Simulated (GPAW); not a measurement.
**Geometry or basis: what sets the conductance of a Pt chain with two P atoms in line**

Aim: the conductance of a Pt chain with two P atoms in line after relaxation, and whether geometry, basis or functional moves it most.

Calculated with GPAW 26.7.0; GPAW LCAO, PAW setups; relaxation of the junction within the symmetry of its start, lead ends held, in the first sound run; inputs show where later runs differ.

This is a report of a sequence of runs, with most program output left out.

## (1) Starting point

The cell holds 18 atoms: 16 Pt and 2 P. Cell: a = 9.000 Å, b = 9.000 Å, c = 42.464 Å, α = 90.0°, β = 90.0°, γ = 90.0°. Regions: left lead, 8 atoms (8 Pt); channel, 2 atoms (2 P); right lead, 8 atoms (8 Pt). Vacuum lies along a and b. The structure is stacked along c, and the current runs across the ab planes.

## (2) Relaxation

Transmission follows bond lengths closely, so the atoms between the held lead ends are relaxed first, within whatever symmetry the start has.

Contents of run.py:

```python
import json
from ase import Atoms
from ase.constraints import FixAtoms
from ase.optimize import BFGS
from gpaw import GPAW, FermiDirac

device = Atoms(
    ['Pt', 'Pt', 'Pt', 'Pt', 'Pt', 'Pt', 'Pt', 'Pt', 'P', 'P', 'Pt', 'Pt', 'Pt', 'Pt', 'Pt', 'Pt', 'Pt', 'Pt'],
    positions=[
        [4.50000, 4.50000, 1.20000],
        [4.50000, 4.50000, 3.60000],
        [4.50000, 4.50000, 6.00000],
        [4.50000, 4.50000, 8.40000],
        [4.50000, 4.50000, 10.80000],
        [4.50000, 4.50000, 13.20000],
        [4.50000, 4.50000, 15.60000],
        [4.50000, 4.50000, 18.00000],
        [4.50000, 4.50000, 20.21190],
        [4.50000, 4.50000, 22.25190],
        [4.50000, 4.50000, 24.46380],
        [4.50000, 4.50000, 26.86380],
        [4.50000, 4.50000, 29.26380],
        [4.50000, 4.50000, 31.66380],
        [4.50000, 4.50000, 34.06380],
        [4.50000, 4.50000, 36.46380],
        [4.50000, 4.50000, 38.86380],
        [4.50000, 4.50000, 41.26380]],
    cell=[[9.0, 0.0, 0.0], [0.0, 9.0, 0.0], [0.0, 0.0, 42.4638]],
    pbc=True)

device.set_constraint(FixAtoms([0, 1, 2, 3, 4, 5, 6, 11, 12, 13, 14, 15, 16, 17]))
device.calc = GPAW(mode='lcao', basis='dzp', xc='PBE', h=0.18,
                   kpts={'size': (1, 1, 2), 'gamma': True},
                   symmetry={'tolerance': 1e-3, 'extra_ids': [1, 1, 1, 1, 1, 1, 1, 0, 0, 0, 0, 1, 1, 1, 1, 1, 1, 1]},
                   occupations=FermiDirac(0.1), maxiter=250,
                   mixer=dict(beta=0.1, nmaxold=8, weight=100.0),
                   convergence=dict(density=0.0001), txt='relax.txt')
path = []
opt = BFGS(device, maxstep=0.15)
opt.attach(lambda: path.append((device.get_potential_energy(), device.positions.tolist(), device.get_forces().tolist())))
relaxed = bool(opt.run(fmax=0.05, steps=50))
json.dump(dict(relaxed=relaxed, path=path, positions=device.positions.tolist(), moments=device.get_magnetic_moments().tolist(),
               forces=device.get_forces(apply_constraint=False).tolist()), open('result.json', 'w'))
```

Command:

```
OMP_NUM_THREADS=1 OPENBLAS_NUM_THREADS=1 python run.py
```

Run time: 16 min. Hardware: 1 thread of Intel Xeon Platinum 8488C (Sapphire Rapids), shared host; peak memory 2.1 GiB.

Relaxation path:

| step | energy less that of the first step (eV) | largest force (eV/Å) |
| --- | --- | --- |
| 1 | 0.0000 | 1.0665 |
| 2 | -0.0485 | 0.8364 |
| 3 | -0.0897 | 0.4507 |
| 4 | -0.0947 | 0.1215 |
| 5 | -0.0953 | 0.0657 |
| 6 | -0.0953 | 0.0776 |
| 7 | -0.0955 | 0.0537 |
| 8 | -0.0950 | 0.0429 |

The atoms that moved most (Å):

| atom | dx | dy | dz | length |
| --- | --- | --- | --- | --- |
| Pt8 | 0.000 | 0.000 | 0.065 | 0.065 |
| Pt11 | 0.000 | 0.000 | -0.065 | 0.065 |
| P10 | 0.000 | 0.000 | -0.038 | 0.038 |
| P9 | 0.000 | 0.000 | 0.038 | 0.038 |

The relaxation lowered the energy of the cell by 0.0950 eV (energies extrapolated to zero smearing; the optimiser's log prints free energies). The largest force left on a free atom is 0.043 eV/Å.

## (3) Double-zeta polarised basis

The script solves lead and junction separately, takes H and S in the orbital basis, and joins semi-infinite leads through their self-energies; the dzp basis is the working standard.

This step: GPAW LCAO, PAW setups; Landauer transmission from Green's functions with principal layers (ASE), zero bias (GPAW 26.7.0).

Contents of run.py:

```python
import json
import numpy as np
from ase import Atoms
from ase.transport.calculators import TransportCalculator
from gpaw import GPAW, FermiDirac
from gpaw.lcao.tools import get_lcao_hamiltonian
from scipy.linalg import eigh

# The junction with lead layers at both ends, along the third cell vector
device = Atoms(
    ['Pt', 'Pt', 'Pt', 'Pt', 'Pt', 'Pt', 'Pt', 'Pt', 'P', 'P', 'Pt', 'Pt', 'Pt', 'Pt', 'Pt', 'Pt', 'Pt', 'Pt'],
    positions=[
        [4.50000, 4.50000, 1.20000],
        [4.50000, 4.50000, 3.60000],
        [4.50000, 4.50000, 6.00000],
        [4.50000, 4.50000, 8.40000],
        [4.50000, 4.50000, 10.80000],
        [4.50000, 4.50000, 13.20000],
        [4.50000, 4.50000, 15.60000],
        [4.50000, 4.50000, 18.06455],
        [4.50000, 4.50000, 20.24954],
        [4.50000, 4.50000, 22.21426],
        [4.50000, 4.50000, 24.39925],
        [4.50000, 4.50000, 26.86380],
        [4.50000, 4.50000, 29.26380],
        [4.50000, 4.50000, 31.66380],
        [4.50000, 4.50000, 34.06380],
        [4.50000, 4.50000, 36.46380],
        [4.50000, 4.50000, 38.86380],
        [4.50000, 4.50000, 41.26380]],
    cell=[[9.0, 0.0, 0.0], [0.0, 9.0, 0.0], [0.0, 0.0, 42.4638]],
    pbc=True)

# One principal layer of the lead: the first 5 atoms of the device
lead = Atoms(
    ['Pt', 'Pt', 'Pt', 'Pt', 'Pt'],
    positions=[
        [4.50000, 4.50000, 1.20000],
        [4.50000, 4.50000, 3.60000],
        [4.50000, 4.50000, 6.00000],
        [4.50000, 4.50000, 8.40000],
        [4.50000, 4.50000, 10.80000]],
    cell=[[9.0, 0.0, 0.0], [0.0, 9.0, 0.0], [0.0, 0.0, 12.0]],
    pbc=True)

settings = dict(mode='lcao', basis='dzp', xc='PBE', h=0.2,
                occupations=FermiDirac(0.1), maxiter=250,
                mixer=dict(beta=0.1, nmaxold=8, weight=100.0),
                convergence=dict(density=0.0001))
energies = np.arange(-2, 2 + 1e-9, 0.025)
eta = 0.0001
n1, n2 = 1, 1
# k and -k transmit alike, so half of the mesh across the current serves
mesh = [(i, j) for i in range(n1) for j in range(n2) if (i, j) <= (-i % n1, -j % n2)]
weights = np.array([1 if (i, j) == (-i % n1, -j % n2) else 2 for i, j in mesh]) / (n1 * n2)


def ground_state(atoms, size, txt):
    atoms.calc = GPAW(kpts={'size': size, 'gamma': True}, symmetry={'tolerance': 1e-3}, txt=txt, **settings)
    atoms.get_potential_energy()
    return atoms.calc.get_fermi_level()


def blocks(atoms, fermi, points, nz, cells):
    """H - E_F S and S between cell 0 and the cells above it, at each point across the current."""
    kz = np.arange(nz) / nz
    calc = atoms.calc.fixed_density(kpts=[(*k, z) for k in points for z in kz], symmetry='off', txt=None)
    H, S = get_lcao_hamiltonian(calc)
    H = (H - fermi * S).reshape(len(H), len(points), nz, *S.shape[1:])
    S = S.reshape(H.shape[1:])
    phases = [np.exp(-2j * np.pi * kz * R) / nz for R in cells]
    return [(np.einsum('skzij,z->ksij', H, p), np.einsum('kzij,z->kij', S, p)) for p in phases]


def pair(a, b):
    return np.block([[a, b], [b.T.conj(), a]])


def count_channels(h, s, cells, nk=240):
    """Half the number of times that the lead's bands cross each energy, unfolded to its shortest repeat."""
    b = len(h) // cells
    bands = []
    for k in (np.arange(nk + 1) + 0.5) / nk:
        hk, sk = h[:b, :b].copy(), s[:b, :b].copy()
        for R in range(1, cells):
            phase, block = np.exp(2j * np.pi * k * R), slice(R * b, (R + 1) * b)
            hk += h[:b, block] * phase + (h[:b, block] * phase).T.conj()
            sk += s[:b, block] * phase + (s[:b, block] * phase).T.conj()
        w, u = eigh(sk)
        x = u[:, w > 1e-5] / w[w > 1e-5]**0.5  # drop near-dependent combinations
        bands.append(np.r_[eigh(x.T.conj() @ hk @ x, eigvals_only=True), [1e9] * (w <= 1e-5).sum()])
    below = np.array(bands)[:, :, None] < energies
    return (below[1:] != below[:-1]).sum((0, 1)) / 2


fermi_lead = ground_state(lead, (1, 1, 10), 'lead.txt')
fermi_device = ground_state(device, (1, 1, 2), 'device.txt')
T, channels, eigen, tail, misfit, shifts = [], [], [], 0.0, 0.0, []
for first in range(0, len(mesh), 342):
    points = [(i / n1, j / n2) for i, j in mesh[first:first + 342]]
    (H0k, S0k), (H1k, S1k), (H2k, _) = blocks(lead, fermi_lead, points, 5, range(3))
    [(Hk, Sk)] = blocks(device, fermi_device, points, 2, [0])
    tail = max(tail, abs(H2k).max())
    for H0, S0, H1, S1, H, S in zip(H0k, S0k, H1k, S1k, Hk, Sk):
        n = len(S0)
        # Shift the lead onto the potential of the device's first layer
        shift = ((H[:, 0, 0] - H0[:, 0, 0]) / S0[0, 0]).real.mean()
        shifts.append(shift)
        misfit = max(misfit, abs(H[:, :n, :n] - H0 - shift * S0).max())
        Tk, Ck, Ek = [], [], []
        for s in range(len(H)):
            t = s % len(H0)  # a lead without moments serves both spins
            h1, s1 = pair(H0[t] + shift * S0, H1[t] + shift * S1), pair(S0, S1)
            leads = dict(h1=h1, s1=s1, energies=energies, eta=eta, eta1=eta, eta2=eta)
            calc = TransportCalculator(h=H[s], s=S, eigenchannels=3, **leads)
            Tk.append(calc.get_transmission())
            Ek.append(np.sort(calc.eigenchannels_ne, axis=0)[::-1])
            Ck.append(count_channels(h1, s1, 10))
        T.append(Tk)
        channels.append(Ck)
        eigen.append(Ek)
T, channels = np.array(T), np.array(channels)
mean, open_channels = np.einsum('kse,k->se', T, weights), np.einsum('kse,k->se', channels, weights)

print(f'basis functions: device {len(S)}, principal layer {n}')
print(f'Fermi level: lead {fermi_lead:.4f} eV, device {fermi_device:.4f} eV; lead shifted by {np.mean(shifts):.4f} eV')
print(f'largest coupling past the next layer {tail:.2e} eV, largest misfit of the first layer {misfit:.3f} eV')
print('  E-E_F (eV)   ' + 'T (one spin)  channels')
for e, t, c in zip(energies, mean.T, open_channels.T):
    print(f'{e:10.3f}  ', *[f'{x:11.4e}' for x in t], *[f'{x:9.4f}' for x in c])

kT = 8.617333e-5 * 300
fine = np.linspace(energies[0], energies[-1], 4001)
both = np.exp(np.interp(fine, energies, np.log(np.maximum(mean.sum(0) * 2 / len(mean), 1e-30))))
fermi = lambda mu: 1 / (1 + np.exp(np.clip((fine - mu) / kT, -200, 200)))
slope = fermi(0) * (1 - fermi(0)) / kT
G = np.trapezoid(both * slope, fine) / 2
seebeck = -np.trapezoid(both * slope * fine, fine) / (2 * G * 300) * 1e6
print(f'conductance at 300 K: {G:.5g} G0 a cell; thermopower {seebeck:.4g} uV/K')
bias = [0.1, 0.2, 0.5, 1.0, 1.5, 2.0]
current = [38.74 * np.trapezoid(both * (fermi(V / 2) - fermi(-V / 2)), fine) for V in bias]
for V, I in zip(bias, current):
    print(f'current from the zero-bias T(E) at {V} V: {I:.5g} uA')
zero = abs(energies).argmin()
json.dump(dict(energies=energies.tolist(), T=mean.tolist(), channels=open_channels.tolist(), G=G, seebeck=seebeck,
               bias=bias, current=current, tail=tail, misfit=misfit, shift=np.mean(shifts), n_device=len(S), n_lead=n,
               fermi=[fermi_lead, fermi_device], energy=device.get_potential_energy(),
               moments=device.get_magnetic_moments().tolist(), mesh=mesh, weights=weights.tolist(),
               T_k=T[:, :, zero].tolist(), eigen=np.array(eigen[0]).tolist()), open('result.json', 'w'))
```

The job ended after 5.7 min (1 thread; peak memory 1.6 GiB).

Numbers from this step:

```yaml
conductance: 2.056 G₀
thermopower: 2.766 μV/K
largest_coupling_past_the_next_principal_layer: 8.09e-6 eV
largest_misfit_of_the_first_principal_layer: 0.1038 eV
shift_that_aligns_the_lead: -0.005893 eV
basis_functions_of_the_junction: 458
basis_functions_of_a_principal_layer: 135
transmission_at_the_fermi_level_one_spin: 2.064
```

One spin. The transmission, zone mean by energy, zero at the Fermi level:

energy (eV), transmission, zone mean and a bar from the least value:
```
   -2.000       1.99 #####################
   -1.900       2.00 #####################
   -1.800       2.05 ######################
   -1.700       2.13 #######################
   -1.600       2.24 ########################
   -1.500       2.37 ##########################
   -1.400       2.50 ############################
   -1.300       2.60 #############################
   -1.200       2.66 ##############################
   -1.100       2.68 ##############################
   -1.000       2.65 ##############################
   -0.900       2.59 #############################
   -0.800       2.50 ############################
   -0.700       2.41 ###########################
   -0.600       2.33 ##########################
   -0.500       2.25 #########################
   -0.400       2.19 ########################
   -0.300       2.16 #######################
   -0.200       2.13 #######################
   -0.100       2.11 #######################
    0.000       2.06 ######################
    0.100       1.95 #####################
    0.200       1.73 ##################
    0.300       1.41 ##############
    0.400       1.11 ##########
    0.500       0.86 #######
    0.600       0.65 ####
    0.700       0.40 #
    0.800       0.32 
    0.900       0.33 
    1.000       0.34 
    1.100       0.35 
    1.200       0.36 
    1.300       0.37 #
    1.400       0.37 #
    1.500       0.38 #
    1.600       0.39 #
    1.700       0.40 #
    1.800       0.41 #
    1.900       0.42 #
    2.000       0.42 #
```

Not self-consistent under bias; the bias window is split evenly. Table of current through one cell, from the zero-bias transmission by bias:

| bias (V) | current through one cell, from the zero-bias transmission (μA) |
| --- | --- |
| 0.100 | 15.9 |
| 0.200 | 31.7 |
| 0.500 | 77.1 |
| 1.000 | 143 |
| 1.500 | 200 |
| 2.000 | 256 |

Table of transmission of the three most open eigenchannels by energy, zero at the Fermi level:

| energy (eV) | channel 1 | channel 2 | channel 3 |
| --- | --- | --- | --- |
| -2.000 | 0.686 | 0.686 | 0.613 |
| -1.800 | 0.691 | 0.691 | 0.666 |
| -1.600 | 0.760 | 0.760 | 0.716 |
| -1.400 | 0.872 | 0.872 | 0.761 |
| -1.200 | 0.960 | 0.960 | 0.738 |
| -1.000 | 0.996 | 0.996 | 0.663 |
| -0.800 | 0.990 | 0.990 | 0.523 |
| -0.600 | 0.942 | 0.942 | 0.443 |
| -0.400 | 0.874 | 0.874 | 0.443 |
| -0.200 | 0.823 | 0.823 | 0.488 |
| 0.000 | 0.768 | 0.768 | 0.528 |
| 0.200 | 0.631 | 0.631 | 0.473 |
| 0.400 | 0.393 | 0.393 | 0.327 |
| 0.600 | 0.313 | 0.166 | 0.166 |
| 0.800 | 0.321 | 6.5e-10 | 1.2e-10 |
| 1.000 | 0.336 | 6.6e-10 | 0 |
| 1.200 | 0.355 | 6.6e-10 | 0 |
| 1.400 | 0.375 | 6.7e-10 | 0 |
| 1.600 | 0.394 | 6.7e-10 | 0 |
| 1.800 | 0.410 | 6.7e-10 | 0 |
| 2.000 | 0.424 | 6.7e-10 | 0 |

Couplings past the next layer reach 8.1e-6 eV, small enough to drop; the matrix elements of the cell's first layer differ from the bulk lead's by up to 0.10 eV. That layer keeps its own values in the calculation, and only beyond it is the lead taken as perfect. The Fermi levels of lead and junction count from different zeros of potential, one for each periodic cell; with both set to zero, the small remaining shift is what aligns them. Without spin-orbit coupling, which is large for these atoms, channel counts and T are those of the scalar-relativistic bands. By hand: G = 2.056 × 77.48 μS = 159 μS, a resistance of 6.28 kΩ; at 0.1 V a linear junction would pass 15.9 μA, and the integral over the bias window gives 15.9 μA. Mott's formula, S = -(π²/3)(k_B²T/e) d ln T/dE, has the prefactor 7.33 μV/K·eV at 300 K; T = 2.079 at -0.025 eV and 2.044 at 0.025 eV give a slope of -0.335 per eV and S = 2.45 μV/K, beside 2.77 μV/K from the thermal integral, which interpolates the same grid.

## (4) GPAW, szp: basis = "szp(dzp)"

The second zeta is dropped, the polarisation orbitals stay.

Changes to run.py since step 3:

```diff
@@ -45,3 +45,3 @@
 
-settings = dict(mode='lcao', basis='dzp', xc='PBE', h=0.2,
+settings = dict(mode='lcao', basis='szp(dzp)', xc='PBE', h=0.2,
                 occupations=FermiDirac(0.1), maxiter=250,
```

The job ended after 2.9 min (1 thread; peak memory 1.5 GiB).

This step gave:

| Quantity | Value |
| --- | --- |
| conductance | 2.023 G₀ |
| thermopower | 3.000 μV/K |
| largest coupling past the next principal layer | 8.13e-6 eV |
| largest misfit of the first principal layer | 0.1058 eV |
| shift that aligns the lead | -0.005496 eV |
| basis functions of the junction | 258 |
| basis functions of a principal layer | 75 |
| transmission at the Fermi level (one spin) | 2.032 |

One spin. Transmission, zone mean against energy, zero at the Fermi level:

| energy (eV) | transmission, zone mean |
| --- | --- |
| -2.000 | 1.91 |
| -1.900 | 1.95 |
| -1.800 | 2.02 |
| -1.700 | 2.12 |
| -1.600 | 2.25 |
| -1.500 | 2.39 |
| -1.400 | 2.53 |
| -1.300 | 2.64 |
| -1.200 | 2.70 |
| -1.125 | 2.71 |
| -1.100 | 2.71 |
| -1.000 | 2.69 |
| -0.900 | 2.62 |
| -0.800 | 2.52 |
| -0.700 | 2.40 |
| -0.600 | 2.29 |
| -0.500 | 2.20 |
| -0.400 | 2.14 |
| -0.300 | 2.11 |
| -0.200 | 2.09 |
| -0.100 | 2.08 |
| 0.000 | 2.03 |
| 0.100 | 1.91 |
| 0.200 | 1.67 |
| 0.300 | 1.31 |
| 0.400 | 1.01 |
| 0.500 | 0.757 |
| 0.600 | 0.526 |
| 0.700 | 0.298 |
| 0.800 | 0.306 |
| 0.900 | 0.315 |
| 1.000 | 0.325 |
| 1.100 | 0.337 |
| 1.200 | 0.348 |
| 1.300 | 0.360 |
| 1.400 | 0.372 |
| 1.500 | 0.384 |
| 1.600 | 0.395 |
| 1.700 | 0.406 |
| 1.800 | 0.416 |
| 1.900 | 0.426 |
| 2.000 | 0.435 |

Not self-consistent under bias; the bias window is split evenly. Current through one cell, from the zero-bias transmission against bias:

| bias (V) | current through one cell, from the zero-bias transmission (μA) |
| --- | --- |
| 0.100 | 15.6 |
| 0.200 | 31.1 |
| 0.500 | 75.4 |
| 1.000 | 138 |
| 1.500 | 192 |
| 2.000 | 249 |

The transmission of the three most open eigenchannels by energy, zero at the Fermi level:

| energy (eV) | channel 1 | channel 2 | channel 3 |
| --- | --- | --- | --- |
| -2.000 | 0.637 | 0.637 | 0.636 |
| -1.900 | 0.661 | 0.643 | 0.643 |
| -1.800 | 0.685 | 0.666 | 0.666 |
| -1.700 | 0.708 | 0.706 | 0.706 |
| -1.600 | 0.761 | 0.761 | 0.728 |
| -1.500 | 0.824 | 0.824 | 0.746 |
| -1.400 | 0.884 | 0.884 | 0.763 |
| -1.300 | 0.933 | 0.933 | 0.775 |
| -1.200 | 0.968 | 0.968 | 0.766 |
| -1.100 | 0.988 | 0.988 | 0.734 |
| -1.000 | 0.998 | 0.998 | 0.692 |
| -0.900 | 0.996 | 0.996 | 0.632 |
| -0.800 | 0.983 | 0.983 | 0.554 |
| -0.700 | 0.957 | 0.957 | 0.483 |
| -0.600 | 0.922 | 0.922 | 0.443 |
| -0.500 | 0.884 | 0.884 | 0.432 |
| -0.400 | 0.851 | 0.851 | 0.439 |
| -0.300 | 0.825 | 0.825 | 0.458 |
| -0.200 | 0.806 | 0.806 | 0.481 |
| -0.100 | 0.786 | 0.786 | 0.505 |
| 0.000 | 0.753 | 0.753 | 0.526 |
| 0.100 | 0.694 | 0.694 | 0.520 |
| 0.200 | 0.601 | 0.601 | 0.467 |
| 0.300 | 0.480 | 0.480 | 0.349 |
| 0.400 | 0.351 | 0.351 | 0.305 |
| 0.500 | 0.295 | 0.231 | 0.231 |
| 0.600 | 0.294 | 0.116 | 0.116 |
| 0.700 | 0.298 | 5.2e-9 | 5.2e-9 |
| 0.800 | 0.306 | 8.3e-11 | 1.3e-11 |
| 0.900 | 0.315 | 8.2e-11 | 0 |
| 1.000 | 0.325 | 8.2e-11 | 0 |
| 1.100 | 0.337 | 8.2e-11 | 0 |
| 1.200 | 0.348 | 8.2e-11 | 0 |
| 1.300 | 0.360 | 8.1e-11 | 0 |
| 1.400 | 0.372 | 8.1e-11 | 0 |
| 1.500 | 0.384 | 8.0e-11 | 0 |
| 1.600 | 0.395 | 8.0e-11 | 0 |
| 1.700 | 0.406 | 7.9e-11 | 0 |
| 1.800 | 0.416 | 7.8e-11 | 0 |
| 1.900 | 0.426 | 7.7e-11 | 0 |
| 2.000 | 0.435 | 7.6e-11 | 0 |

The conductance, 2.02 G₀, lies 1.6 % below that of the dzp run.

## (5) Minimal basis

The minimal basis is the cheapest rung: no second zeta and no polarisation.

Changes to run.py since step 4:

```diff
@@ -45,3 +45,3 @@
 
-settings = dict(mode='lcao', basis='szp(dzp)', xc='PBE', h=0.2,
+settings = dict(mode='lcao', basis='sz(dzp)', xc='PBE', h=0.2,
                 occupations=FermiDirac(0.1), maxiter=250,
```

The job ended after 2.5 min (1 thread; peak memory 1.4 GiB).

This step gave:

```
conductance                                    : 2.253 G₀
thermopower                                    : 1.725 μV/K
largest coupling past the next principal layer : 8.11e-6 eV
largest misfit of the first principal layer    : 0.04830 eV
shift that aligns the lead                     : -0.003042 eV
basis functions of the junction                : 200
basis functions of a principal layer           : 60
transmission at the Fermi level (one spin)     : 2.261
```

The conductance, 2.25 G₀, lies 10 % above that of the dzp run.

## (6) LDA in the dzp basis: xc = "LDA"

Back in the dzp basis, the functional changes from PBE to LDA, to set the spread between functionals beside that between bases.

Changes to run.py since step 5:

```diff
@@ -45,3 +45,3 @@
 
-settings = dict(mode='lcao', basis='sz(dzp)', xc='PBE', h=0.2,
+settings = dict(mode='lcao', basis='dzp', xc='LDA', h=0.2,
                 occupations=FermiDirac(0.1), maxiter=250,
```

Wall time 4.2 min (1 thread); peak memory 1.6 GiB.

Numbers from this step:

```yaml
conductance: 2.067 G₀
thermopower: 2.993 μV/K
largest_coupling_past_the_next_principal_layer: 8.32e-6 eV
largest_misfit_of_the_first_principal_layer: 0.09252 eV
shift_that_aligns_the_lead: -0.008615 eV
basis_functions_of_the_junction: 458
basis_functions_of_a_principal_layer: 135
transmission_at_the_fermi_level_one_spin: 2.074
```

The conductance, 2.07 G₀, lies 0.5 % above that of the dzp run.

[end of part 1 of 2]

[Logs are printed without paths, hosts, clocks, repeated set-up lines and the standing remarks that a program may print on its own settings, such as how far it seeks lower states.]

[Hosts, paths, dates, database ids (printed as entryN), source tags and the programs' standing remarks are cut or masked in the printed files.]
